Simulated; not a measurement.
# 1T-PbBrI bilayer, like faces together: dipole of the cell against applied field, fitted and tested on a withheld row

System: 1T-PbBrI bilayer, like faces together, 2 I, 2 Pb and 2 Br in the cell. Cell as run: a = 4.485, b = 4.485, c = 27.988 Å, angles 90.0, 90.0, 120.0°, 6 atoms. From the study “1T-PbBrI bilayer (like faces together) in a perpendicular field”.

Method: plane-wave DFT, PBE-D4, built-in PAW; response to a field along the normal, atoms held. The program's warnings: xc potential rough in thin density. Semilocal functionals give gaps that are too small, and excitons are not included. Spin-orbit coupling is left out, which matters for the bands of elements this heavy.

Computed values, one withheld:

| applied field (V/Å) | dipole of the cell (e·Å) |
| --- | --- |
| -0.3 | -0.3041 |
| -0.1 | -0.1042 |
| 0 | -0.0044 |
| 0.1 | ? |
| 0.5 | 0.4955 |

What dipole of the cell should the row at applied field = 0.1 V/Å hold? Fit a suitable law to the other rows.

**Law.** In a weak field the induced dipole is proportional to the field, so the points should lie on a straight line whose intercept is the permanent dipole. In symbols, p = c0 + c1 F, with dipole of the cell in e·Å.

**Fit.** Least squares on 4 rows: the means are 0.025 for F and 0.0207 for the value; the sums about the means are Sxx = 0.3475 and Sxy = 0.34733. So c1 = Sxy/Sxx = 0.999511 and c0 = 0.0207 − c1 × 0.025 = -0.0042878.

| applied field (V/Å) | computed | fit | computed − fit |
| --- | --- | --- | --- |
| -0.3 | -0.3041 | -0.30414 | 0.00004 |
| -0.1 | -0.1042 | -0.10424 | 0.00004 |
| 0 | -0.0044 | -0.00429 | -0.00011 |
| 0.5 | 0.4955 | 0.49547 | 0.00003 |

The slope, 1 e Å²/V, is the response of the cell; times 14.40 eV Å it is a polarisability volume α of 14.4 Å³. Over the cell's area of 17.42 Å², 4πα/A = 10.4 Å, which in a slab model is d (1 − 1/ε).

**Prediction.** At applied field = 0.1 V/Å the law predicts 0.09566 e·Å. The computed value is 0.0955 e·Å, 0.00016 below the prediction. The row lies between fitted rows, so this is an interpolation. The miss is 2.5 times the rms residual of the fit, 0.00006.

Measured cost of this study's runs, whether or not they are used above (PBE-D4, PbIBr, 6 atoms, k-mesh 12×12×1, cutoff 420 eV), all on 4 threads of Intel Xeon Platinum 8559C (Emerald Rapids), shared host:

| run | runs | wall time |
| --- | --- | --- |
| SCF, bands and DOS | 2 | 28 to 30 s each |
| SCF and bands | 3 | 21 to 22 s each |

[Hosts, paths, dates, database ids (printed as entryN), source tags and the programs' standing remarks are cut or masked in the printed files.]

[Maps of the electrostatic potential energy from the program leave out the sawtooth potential of an applied field or a dipole correction, so their vacuum need not be flat; planar profiles and work functions include it.]
